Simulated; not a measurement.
Records of electronic-structure calculations.

```
! title: Lattice dynamics of SiTe2 (model cell, started as fluorite)
! method: DFT PBEsol, scalar-relativistic, plane waves, PAW
! program: unnamed code
! settings of one run: cutoff 420 eV, 12×12×12 k-mesh, 4×4×4 q-mesh, Methfessel-Paxton occupations, smearing width 0.15 eV
! cost: 2 runs, 20 min in all on 4 threads of Arm Neoverse V2, shared host (the runs of this entry)
! notes: The structure was built from a prototype and need not be the compound’s stable phase. The program’s warnings: phonon interpolation lacks quadrupole term and vibrations at or below zero. With no gap, or one that is small against the smearing, the frequencies hang on the k mesh and the smearing, most of all near Kohn anomalies. Spin-orbit coupling is left out, which can matter for the heavy elements here. The starting cell was built on a prototype and not taken from a measurement, so the phase need not exist. These are harmonic frequencies at zero temperature: anharmonic shifts, linewidths and thermal expansion are left out.
! space group (within 0.01 Å): Fm-3m
! volume per atom: 26.6 Å³
! electronic character: no gap on this mesh
! highest optical mode at the zone centre (no LO-TO term): 111 cm⁻¹
! lowest optical zone-centre mode: 83.4 cm⁻¹
! lowest mode on the q mesh (acoustic modes at Γ apart): -85.3 cm⁻¹
! highest frequency on the path or at a solved wavevector: 116 cm⁻¹
! imaginary modes on the 4×4×4 q mesh: yes
CELL_PARAMETERS angstrom
0.00000 3.41773 3.41773
3.41773 0.00000 3.41773
3.41773 3.41773 0.00000
ATOMIC_POSITIONS crystal
Si 0.00000 0.00000 0.00000
Te 0.25000 0.25000 0.25000
Te 0.75000 0.75000 0.75000
```

[Logs are printed without paths, hosts, clocks, repeated set-up lines and the standing remarks that a program may print on its own settings, such as how far it seeks lower states.]

[Hosts, paths, dates, database ids (printed as entryN), source tags and the programs' standing remarks are cut or masked in the printed files.]
